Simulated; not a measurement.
## Gaps and forces of random alloy of the diamond Si-C (dilute carbon) line, x = 0.0938 (64 atoms) up the ladder of functionals

Wanted: a ladder of functionals for random alloy of the diamond Si-C (dilute carbon) line, x = 0.0938 (64 atoms) at one geometry.

Method: Kohn-Sham DFT, PBE, PAW (set soft_2), plane waves.

**1. Set-up**

The cell holds 64 atoms: 58 Si and 6 C. Cell: a = 10.581 Å, b = 10.581 Å, c = 10.581 Å, α = 90.0°, β = 90.0°, γ = 90.0°. It derives from Si (diamond Si-C (dilute carbon)) and C, repeated 2×2×2. Diamond Si-C (dilute carbon): 64 atoms, 6 of 64 Si sites given to C at random, cell and internal coordinates interpolated linearly between the end members (Vegard's rule); not relaxed, displaced by a Gaussian of 0.02 Å. Lattice constants are starting values near those of PBE.

Limits known from the start: The host structure and its lattice constant were typed by rule, without a check against the phase diagram. Sampling is at Γ alone, for a cell whose shortest periodic width is 11 Å.

**2. Plane-wave single point**

The first run fixes the reference, at a cutoff of 420 eV.

The input, input.yaml:

```yaml
crystal:
  lattice:
    - [10.58099, 0.0, 0.0]
    - [0.0, 10.58099, 0.0]
    - [0.0, 0.0, 10.58099]
  atoms:
    - { symbol: Si, position: [0.00307, 0.99884, 0.999] }
    - { symbol: Si, position: [0.12297, 0.12664, 0.12065] }
    - { symbol: Si, position: [0.0033, 0.24856, 0.2506] }
    - { symbol: Si, position: [0.12453, 0.37776, 0.37111] }
    - { symbol: C, position: [0.24939, 0.99927, 0.25214] }
    - { symbol: Si, position: [0.37292, 0.12467, 0.37334] }
    - { symbol: Si, position: [0.25008, 0.2511, 0.99792] }
    - { symbol: Si, position: [0.37716, 0.3767, 0.12595] }
    - { symbol: Si, position: [0.0017, 0.99871, 0.49977] }
    - { symbol: C, position: [0.12323, 0.12449, 0.626] }
    - { symbol: Si, position: [0.99869, 0.24925, 0.7487] }
    - { symbol: Si, position: [0.1234, 0.37373, 0.87498] }
    - { symbol: C, position: [0.24789, 0.00044, 0.75314] }
    - { symbol: Si, position: [0.3764, 0.12464, 0.87332] }
    - { symbol: Si, position: [0.24859, 0.2532, 0.5001] }
    - { symbol: Si, position: [0.3738, 0.37536, 0.62897] }
    - { symbol: Si, position: [0.00023, 0.50117, 0.00057] }
    - { symbol: Si, position: [0.12433, 0.62284, 0.12434] }
    - { symbol: Si, position: [0.99961, 0.75111, 0.25159] }
    - { symbol: Si, position: [0.12676, 0.87554, 0.37667] }
    - { symbol: Si, position: [0.24857, 0.50237, 0.25097] }
    - { symbol: Si, position: [0.37444, 0.62592, 0.37486] }
    - { symbol: Si, position: [0.25214, 0.75287, 0.00413] }
    - { symbol: Si, position: [0.37236, 0.87227, 0.12405] }
    - { symbol: Si, position: [0.0003, 0.50166, 0.5006] }
    - { symbol: Si, position: [0.12118, 0.62442, 0.62657] }
    - { symbol: Si, position: [0.00043, 0.75144, 0.74958] }
    - { symbol: Si, position: [0.12462, 0.87535, 0.87578] }
    - { symbol: Si, position: [0.25037, 0.50022, 0.74873] }
    - { symbol: Si, position: [0.37571, 0.62523, 0.87713] }
    - { symbol: Si, position: [0.25227, 0.75035, 0.49929] }
    - { symbol: Si, position: [0.37379, 0.8758, 0.62515] }
    - { symbol: Si, position: [0.49935, 8.0e-05, 0.99883] }
    - { symbol: Si, position: [0.62632, 0.12415, 0.12731] }
    - { symbol: C, position: [0.50076, 0.25112, 0.24793] }
    - { symbol: Si, position: [0.62532, 0.3764, 0.3732] }
    - { symbol: Si, position: [0.7495, 6.0e-05, 0.2474] }
    - { symbol: Si, position: [0.8756, 0.1266, 0.37338] }
    - { symbol: Si, position: [0.75066, 0.24752, 0.99993] }
    - { symbol: Si, position: [0.87195, 0.37712, 0.12577] }
    - { symbol: Si, position: [0.49995, 0.99853, 0.50241] }
    - { symbol: Si, position: [0.62872, 0.12149, 0.62734] }
    - { symbol: Si, position: [0.50308, 0.25064, 0.74773] }
    - { symbol: Si, position: [0.62663, 0.37466, 0.87386] }
    - { symbol: Si, position: [0.74767, 0.00104, 0.7515] }
    - { symbol: Si, position: [0.87382, 0.12598, 0.87284] }
    - { symbol: Si, position: [0.75152, 0.25009, 0.49965] }
    - { symbol: Si, position: [0.87481, 0.37664, 0.62642] }
    - { symbol: Si, position: [0.501, 0.50026, 0.00015] }
    - { symbol: Si, position: [0.62617, 0.62544, 0.12629] }
    - { symbol: C, position: [0.49941, 0.7454, 0.25196] }
    - { symbol: Si, position: [0.62913, 0.87583, 0.37481] }
    - { symbol: Si, position: [0.74974, 0.49977, 0.25003] }
    - { symbol: Si, position: [0.87288, 0.62402, 0.37312] }
    - { symbol: Si, position: [0.75047, 0.74944, 0.00094] }
    - { symbol: Si, position: [0.87467, 0.87686, 0.1254] }
    - { symbol: C, position: [0.50414, 0.49642, 0.49878] }
    - { symbol: Si, position: [0.6267, 0.62978, 0.62453] }
    - { symbol: Si, position: [0.50008, 0.74957, 0.75252] }
    - { symbol: Si, position: [0.62446, 0.87629, 0.8744] }
    - { symbol: Si, position: [0.74759, 0.50059, 0.75095] }
    - { symbol: Si, position: [0.87744, 0.62479, 0.87383] }
    - { symbol: Si, position: [0.75106, 0.75046, 0.50053] }
    - { symbol: Si, position: [0.87486, 0.87719, 0.6257] }
kpoints:
  mp_grid: { grid: [1, 1, 1] }
hamiltonian:
  xc: pbe
scf:
  occupations: { method: fixed }
output:
  forces: true
  stress: true
  populations: true
  dos:
    method: { smearing: { sigma: 0.08 } }
    de: 0.1
    projected: { site_lists: { C: [C], Si: [Si] } }
  eigenvalues: true
  write_density: true
  write_potential: true
  volumetric_format: npy
```

The run is started by

```
$ dft run input.yaml --threads 4 --pin off --max-ram 8192MiB --backend cpu --events-out ev --progress --plain --runs-dir out
```

Numbers of over 12 decimals in the logs are rounded to 6 here.

The log of the run:

```text
Engine: dft, x86_64-unknown-linux-gnu
Pseudopotentials: kind: paw
Pseudopotential: Si, paw, valence charge 4, recommended cutoff 420 eV (normal), Si.paw
Pseudopotential: C, paw, valence charge 4, recommended cutoff 420 eV (normal), C.paw
[... 5 lines on functional and potentials left out ...]
Crystal: 64 atoms, lattice volume = 1184.620 Å³
Basis set: ecut = 420 eV, 23031 PW (Γ), exchange–correlation on 144×144×144 points (8 copies of the dense FFT grid, shifted against one another)
Bands: 192, of which v1, the nominal top of the filled ones, is band 128 counted from 1 (127 counted from 0)
Symmetry: 1 space group operations
Space group: P1 (ITA 1), of the structure as read, at distance tolerance 1.1e-4 Å
k-points: 1
[... 5 lines on functional and potentials left out ...]
Initial density: superposition of atomic densities (neutral atoms: chi_scale 0, normalization atom), corrected by the library's trained network
Initial wavefunctions: pseudopotential atomic-orbital guess
Functional: x = pbe(κ = 0.804, μ = 0.219515), c = pbe(β = 0.066725)
SCF iter   1: F=—  HF=-38354.940113 eV  |F-HF|=—  |Δ(HF+E_count)|=         —  Δρ=3.53e-3  dr2=2.52e-1  ethr=1.77e-3  ⟨swp⟩=5.0  Hψ=714  notcnv=0  defer=60
preconditioner: auto → Resta (q_TF=auto, 2.113 Å⁻¹)  ε∞=5.5  [insulator: Δε(μ)=0.387 eV  Ē_g=8.131 eV  n_scr=178 (ndim 8)  ℏωp=17.3 eV  f_vac=0.000  ε∞_Penn≈5.5]
SCF iter   2: F=—  HF=-38354.896248 eV  |F-HF|=—  |Δ(HF+E_count)|=   4.39e-2  Δρ=2.03e-3  dr2=7.76e-2  ethr=9.82e-5  ⟨swp⟩=1.0  Hψ=221  notcnv=0  defer=60
SCF iter   3: F=—  HF=-38354.884752 eV  |F-HF|=—  |Δ(HF+E_count)|=   1.15e-2  Δρ=1.13e-3  dr2=2.99e-2  ethr=3.03e-5  ⟨swp⟩=2.0  Hψ=244  notcnv=0  defer=62
SCF iter   4: F=—  HF=-38354.880979 eV  |F-HF|=—  |Δ(HF+E_count)|=   3.77e-3  Δρ=2.65e-4  dr2=1.08e-3  ethr=1.17e-5  ⟨swp⟩=2.0  Hψ=258  notcnv=0  defer=62
SCF iter   5: F=—  HF=-38354.881619 eV  |F-HF|=—  |Δ(HF+E_count)|=   6.40e-4  Δρ=9.57e-5  dr2=1.28e-4  ethr=4.22e-7  ⟨swp⟩=2.0  Hψ=260  notcnv=0  defer=56
SCF iter   6: F=—  HF=-38354.881880 eV  |F-HF|=—  |Δ(HF+E_count)|=   2.61e-4  Δρ=7.22e-5  dr2=1.11e-4  ethr=5.01e-8  ⟨swp⟩=2.0  Hψ=265  notcnv=0  defer=55
SCF iter   7: F=—  HF=-38354.881914 eV  |F-HF|=—  |Δ(HF+E_count)|=   3.33e-5  Δρ=1.36e-5  dr2=2.68e-6  ethr=4.34e-8  ⟨swp⟩=2.0  Hψ=241  notcnv=0  defer=55
SCF iter   8: F=—  HF=-38354.883402 eV  |F-HF|=—  |Δ(HF+E_count)|=   1.49e-3  Δρ=7.78e-6  dr2=1.12e-6  ethr=1.05e-9  ⟨swp⟩=2.0  Hψ=320  notcnv=0  defer=55
SCF iter   9: F=-38354.883402 eV  HF=-38354.883402 eV  |F-HF|=6.60e-8  |Δ(HF+E_count)|=   2.17e-7  Δρ=2.13e-6  dr2=4.88e-8  ethr=3.91e-11  ⟨swp⟩=24.0  Hψ=2056  notcnv=0
SCF 1 converged in 9 iterations: F = -38354.883402 eV  dr2 = 4.88e-8
  greatest PAW one-centre occupation: 0.642 electrons in one spin orbital (limit 2), on the C atom at site 12 (counted from 0), in its partial waves of l = 0
SCF converged after 9 iterations
Free energy (F): -38354.883402 eV
Harris-Foulkes:  -38354.883402 eV  (|F-HF|=6.60e-8)
Internal energy: -38354.883402 eV  (E = F + TS)
E sigma→0 (E₀):  -38354.883402 eV
Fermi energy:    6.537247 eV
--- Per-component energies (eV) ---
  E_band       = 336.603393
  E_kinetic    = 2869.895177
  E_local      = -2180.706019  (includes V_loc(G=0)·N_el)
  E_nonlocal   = 1678.349214
  E_hartree    = 608.959986
  E_xc         = -3488.315275
  E_vxc        = -3067.049799  (∫ρ·V_xc dr)
  E_paw        = -30338.045069  (= ΣΔE_a)
  E_vpaw       = -181.804434  (= ΣTr[D̂ρ^β])
  E_aug_tail   = 0.000363  (compensation charges beyond the density's cutoff)
  E_ewald      = -7505.021779
  E_smearing   = -0.000000  (= −TS)
  E_closure    = 0.000000  (closes the sum)
  Σ components = -38354.883402   (vs F -38354.883402, Δ=0.00e0)
--- Forces (eV/Å), atoms counted from 1 ---
  atom   1  Si    -0.74373098     0.23432324    -0.11716061
  atom   2  Si     2.05076422    -1.61664928     1.87245846
  atom   3  Si    -0.55278651     0.37036263    -0.43103062
  atom   4  Si    -0.12853067    -0.23420774     0.85088131
  atom   5  C      0.19617549    -0.05087974    -0.06697934
  atom   6  Si     0.07844316    -0.13274553    -2.97523947
  atom   7  Si     0.51633979    -0.14794533     0.25845808
  atom   8  Si     1.37720375    -1.93766475     1.62562990
  atom   9  Si     1.47237851     2.03890311     1.70417444
  atom  10  C     -0.10083338     0.11663294    -0.08306447
  atom  11  Si     1.91616943    -1.68277090    -1.60657888
  atom  12  Si     0.08290332     0.16414728    -0.25627971
  atom  13  C      0.21154469    -0.09926276    -0.11696957
  atom  14  Si    -2.01413640    -1.28854474    -1.70407977
[...]
atom  63  Si     0.19413796     0.08600930    -0.38358376
  atom  64  Si     0.02714737     0.00154890     0.10274388
  max |Σ_I F_I| component: 5.48e-5 eV/Å
--- Stress (GPa, compression-positive) ---
        3.632263      -0.108977       0.321896
       -0.108977       3.787370      -0.178248
        0.321896      -0.178248       3.698786
  P = ⅓ Tr σ = 3.7061 GPa (37.061 kbar)
--- Band table (eV) ---
  k-point 0: bands = ["-5.8985", "-4.8620", "-4.7913", "-4.7644", [... 176 levels ...], "10.7512", "10.8236", "10.8481", "10.9056", "10.9823", "10.9839", "11.0471", "11.0684", "11.0807", "11.1254", "11.1549", "11.2176"]
--- Löwdin populations: 64 sites ---
  site symbol       q [e]
     0     Si      3.9720
     1     Si      3.7898
     2     Si      3.9662
[...]
63     Si      3.9674
  spilling = 0.009645 (of n_electrons = 256.000000)
```

The job ended after 7.4 s (4 threads of AMD EPYC 7B13 (Zen 3), shared host; peak memory 1.1 GiB; 27 s of CPU time).

Reading the cycles: dr2 is the Hartree energy of the density residual (eV), the measure of convergence; HF is the Harris–Foulkes estimate of the energy, which meets the free energy F at convergence.

Numbers from this run:

- free energy: -38354.8834 eV
- free energy per atom: -599.2951 eV/atom
- SCF cycles: 9
- pressure: 3.706 GPa
- r.m.s. force component: 1.033 eV/Å
- longest force: 4.311 eV/Å
- Fermi energy: 6.537 eV
- gap (highest filled to lowest empty level): 0.3569 eV
- spilling of the projection: 0.009645

The r.m.s. force component of 1.0 eV/Å and the pressure of 3.7 GPa set the scale for the differences below.

**3. Functional HSE06**

HSE06 mixes in a quarter of exact exchange at short range, which counters self-interaction, at a higher cost.

This step: Kohn-Sham DFT, HSE06, PAW (set soft_2), plane waves.

Edit input.yaml of step 2 so:

```diff
@@ -10,3 +10,3 @@
 hamiltonian:
-  xc: pbe
+  xc: hse06
 scf:
@@ -22,4 +22 @@
   eigenvalues: true
-  write_density: true
-  write_potential: true
-  volumetric_format: npy
```

The log of the run:

```text
Warning: output.stress: scf.convergence.dr2_threshold = 1e-7 eV (the SCF's general default) is looser than the 1.6e-9 eV advised for a printed stress (1e-10 eV for each atom of the cell: 64, of which 16 are counted). What an SCF threshold leaves in a stress goes as its square root, and in the free energy as the threshold itself, and one threshold admits the most on a small cell: [...]
Warning: output.stress: scf.exx.energy_threshold = 1e-6 eV is looser than the 1.6e-7 eV advised for a stress under a hybrid functional (1e-8 eV for each atom of the cell: 64, of which 16 are counted). Every SCF of the exchange loop can meet its threshold on dr2 while the loop round them stops early: [...]
exact exchange: scf.exx.singularity resolves to wigner_seitz, which cuts the screened interaction at the faces of the exchange supercell's Wigner-Seitz cell, so that each pair interacts once, at the shortest of its separations (the periodic images that this leaves out come, [...]
[...]
davidson cushion auto → on  (no smearing: the cushion is to keep the highest requested band from converging to the state above it; pin scf.eigensolver.cushion to override)
Crystal: 64 atoms, lattice volume = 1184.620 Å³
Basis set: ecut = 420 eV, 23031 PW (Γ), exchange–correlation on 144×144×144 points (8 copies of the dense FFT grid, shifted against one another)
Bands: 192, of which v1, the nominal top of the filled ones, is band 128 counted from 1 (127 counted from 0)
Symmetry: 1 space group operations
[...]
k-points: 1
[...]
SCF iter   1: F=—  HF=-38354.669772 eV  |F-HF|=—  |Δ(HF+E_count)|=         —  Δρ=3.51e-3  dr2=2.41e-1  ethr=1.77e-3  ⟨swp⟩=12.0  Hψ=1154  notcnv=0
[...]
SCF iter   8: F=—  HF=-38354.623022 eV  |F-HF|=—  |Δ(HF+E_count)|=   2.80e-5  Δρ=3.83e-5  dr2=2.29e-5  ethr=2.50e-8  ⟨swp⟩=4.0  Hψ=521  notcnv=0
SCF iter   9: F=-38354.623031 eV  HF=-38354.623030 eV  |F-HF|=1.37e-6  |Δ(HF+E_count)|=   8.44e-6  Δρ=1.50e-5  dr2=2.49e-6  ethr=8.95e-9  ⟨swp⟩=4.0  Hψ=493  notcnv=0
SCF 1 stopped early in 9 iterations: F = -38354.623031 eV  dr2 = 2.49e-6
[...]
Exchange kernel: α = 0.2500, screened, ω = 0.2079 Å⁻¹, Wigner–Seitz truncation, v(0) = 931.8923 eV·Å³, q-mesh 1×1×1, nearest image of the exchange supercell L = 10.58 Å, pair-density grid 50×50×50, without the augmentation charges, whose exchange is taken in its separable form (sized by the pseudopotential files, 72×72×72 at the most)
Frozen-core exchange: fock
SCF iter   1: F=—  HF=-38382.061847 eV  |F-HF|=—  |Δ(HF+E_count)|=         —  Δρ=3.93e-3  dr2=1.36e-1  ethr=9.72e-9  ⟨swp⟩=14.0  Hψ=1683  notcnv=0
[...]
SCF iter   7: F=—  HF=-38382.109452 eV  |F-HF|=—  |Δ(HF+E_count)|=   3.13e-3  Δρ=1.48e-4  dr2=4.62e-4  ethr=9.72e-9  ⟨swp⟩=8.0  Hψ=908  notcnv=0
SCF iter   8: F=-38382.109323 eV  HF=-38382.109341 eV  |F-HF|=1.84e-5  |Δ(HF+E_count)|=   1.11e-4  Δρ=2.65e-5  dr2=4.13e-5  ethr=9.72e-9  ⟨swp⟩=5.0  Hψ=719  notcnv=0
SCF 2 stopped early in 8 iterations: F = -38382.109323 eV  dr2 = 4.13e-5
  Residual-converged pass: ⟨swp⟩=3.0  Hψ=487  notcnv=0  max |occ|·‖R‖ = 5.9e-6 eV (tolerance 6.7e-6 eV)  dr2=4.13e-5  dr2_onsite=1.55e-7  max |Δocc| = 0.0e0
[...]
hybrid outer 1: dexx = +1.271e-1 eV, tail = 9.76e-5 eV
[...]
Frozen-core exchange: fock
SCF iter   1: F=—  HF=-38382.108368 eV  |F-HF|=—  |Δ(HF+E_count)|=         —  Δρ=3.75e-5  dr2=4.37e-5  ethr=1.91e-7  ⟨swp⟩=4.0  Hψ=462  notcnv=0
[...]
SCF iter   7: F=—  HF=-38382.108363 eV  |F-HF|=—  |Δ(HF+E_count)|=   1.35e-7  Δρ=1.47e-6  dr2=4.28e-8  ethr=5.94e-12  ⟨swp⟩=8.0  Hψ=775  notcnv=0
SCF iter   8: F=-38382.108363 eV  HF=-38382.108363 eV  |F-HF|=1.97e-9  |Δ(HF+E_count)|=   7.29e-9  Δρ=4.87e-7  dr2=4.38e-9  ethr=5.94e-12  ⟨swp⟩=4.0  Hψ=521  notcnv=0
SCF 3 converged in 8 iterations: F = -38382.108363 eV  dr2 = 4.38e-9
[...]
hybrid outer 2: dexx = +3.894e-6 eV, tail = 9.16e-9 eV, Δε = 6.63e-4 eV (about 9.21e-6 eV left of the loop's levels), ΔF = 3.63e-3 eV/Å (tail 1.68e-4)
hybrid SCF converged: 2 outer / 16 inner (+9 warm-up), last move |dexx| = 3.89e-6 eV, tail = 9.16e-9 eV
Stability not checked: this state was not tested for a lower state beside it, because the functional holds exact exchange (a hybrid, or Hartree-Fock), whose exchange loop this test does not read (fock_operator; see scf.lower_state_search)
Free energy (F): -38382.108363 eV
Frozen-core exchange: fock
[...]
Internal energy: -38382.108363 eV  (E = F + TS)
E sigma→0 (E₀):  -38382.108363 eV
Fermi energy:    6.165203 eV
[...]
Σ components = -38382.108363   (vs F -38382.108363, Δ=7.28e-12)
--- Forces (eV/Å), atoms counted from 1 ---
  atom   1  Si    -0.78719157     0.28064565    -0.11967943
  atom   2  Si     2.19602491    -1.74562155     2.03301583
  atom   3  Si    -0.58311706     0.39583302    -0.46142979
  atom   4  Si    -0.12410498    -0.24383876     0.90577446
[...]
atom  64  Si     0.03178754    -0.00971514     0.11595366
  max |Σ_I F_I| component: 5.54e-5 eV/Å
--- Stress (GPa, compression-positive) ---
        1.793148      -0.141696       0.351077
       -0.141696       1.950554      -0.192558
        0.351077      -0.192558       1.860130
  P = ⅓ Tr σ = 1.8679 GPa (18.679 kbar)
--- Band table (eV) ---
[...]
--- Löwdin populations: 64 sites ---
  site symbol       q [e]
     0     Si      3.9720
     1     Si      3.7748
     2     Si      3.9642
[...]
63     Si      3.9684
  spilling = 0.010096 (of n_electrons = 256.000000)
```

Elapsed: 95 s, on 4 threads; peak memory 2.4 GiB.

The program notes that the exchange threshold is loose for the stress and the SCF threshold is loose for the stress.

Forces differ from the reference by 74 meV/Å r.m.s., 7.2 % of their size; the pressure by -1.8 GPa and the gap by +0.61 eV. It took 95 s and 25 cycles; the reference's time can't be set against it, since the two runs asked for unlike analyses.

Numbers from this run:

```
free energy                                      : -38382.1084 eV
free energy per atom                             : -599.7204 eV/atom
SCF cycles                                       : 25
pressure                                         : 1.868 GPa
r.m.s. force component                           : 1.106 eV/Å
longest force                                    : 4.625 eV/Å
Fermi energy                                     : 6.165 eV
gap (highest filled to lowest empty level) : 0.9636 eV
spilling of the projection                       : 0.0101
```

Length of the force by element:

| element | coordination | atoms | mean length of the force (eV/Å) | spread | least | most |
| --- | --- | --- | --- | --- | --- | --- |
| C | all | 6 | 0.264 | 0.123 | 0.117 | 0.515 |
| Si | all | 58 | 1.49 | 1.35 | 0.121 | 4.62 |

Löwdin charges by element (they lack the spilled electrons, 0.040 e an atom on average):

| element | coordination | atoms | mean charge (e) | spread | least | most |
| --- | --- | --- | --- | --- | --- | --- |
| C | all | 6 | -0.612 | 0.0711 | -0.667 | -0.511 |
| Si | all | 58 | 0.108 | 0.124 | 0.0061 | 0.442 |

States in the cell by windows of 1 eV, zero at the Fermi level; the larger projections on atomic orbitals stand beside the total:

| from (eV) | to (eV) | total | Si p | Si s | C p |
| --- | --- | --- | --- | --- | --- |
| -14 | -13 | 2.0 | 0.0 | 1.8 | 0.0 |
| -13 | -12 | 12.0 | 3.3 | 7.6 | 0.1 |
| -12 | -11 | 28.8 | 8.2 | 17.0 | 0.3 |
| -11 | -10 | 3.2 | 0.7 | 2.4 | 0.0 |
| -10 | -9 | 8.7 | 3.1 | 3.3 | 0.1 |
| -9 | -8 | 30.5 | 12.8 | 16.4 | 0.6 |
| -8 | -7 | 4.8 | 3.3 | 1.2 | 0.2 |
| -7 | -6 | 17.2 | 9.4 | 6.5 | 0.5 |
| -6 | -5 | 6.8 | 3.7 | 2.7 | 0.4 |
| -5 | -4 | 43.4 | 38.1 | 2.6 | 1.9 |
| -4 | -3 | 28.5 | 20.6 | 3.7 | 3.8 |
| -3 | -2 | 18.8 | 16.1 | 0.0 | 2.4 |
| -2 | -1 | 45.3 | 36.8 | 0.0 | 7.8 |
| -1 | 0 | 3.9 | 3.0 | 0.0 | 0.7 |
| 0 | 1 | 3.2 | 2.2 | 0.2 | 0.4 |
| 1 | 2 | 23.3 | 12.4 | 6.1 | 0.7 |
| 2 | 3 | 9.1 | 3.9 | 3.7 | 0.3 |
| 3 | 4 | 34.7 | 19.5 | 5.6 | 2.3 |
| 4 | 5 | 31.4 | 14.9 | 3.2 | 3.0 |

The curve was stored every 0.100 eV, coarse against its broadening of 0.08 eV, so these counts are rough.

With fixed occupations the program's Fermi level is the highest filled level.

The levels nearest the highest filled one (over half full), pooled over k-points and spins:

| level less the highest filled one (eV) | occupation |
| --- | --- |
| -1.29 | 2 |
| -1.26 | 2 |
| -1.23 | 2 |
| -0.0957 | 2 |
| -0.0912 | 2 |
| 0 | 2 |
| 0.964 | 0 |
| 1.05 | 0 |
| 1.10 | 0 |
| 1.24 | 0 |
| 1.39 | 0 |
| 1.41 | 0 |

[end of part 1 of 3]

[Logs are printed without paths, hosts, clocks, repeated set-up lines and the standing remarks that a program may print on its own settings, such as how far it seeks lower states.]

[Hosts, paths, dates, database ids (printed as entryN), source tags and the programs' standing remarks are cut or masked in the printed files.]
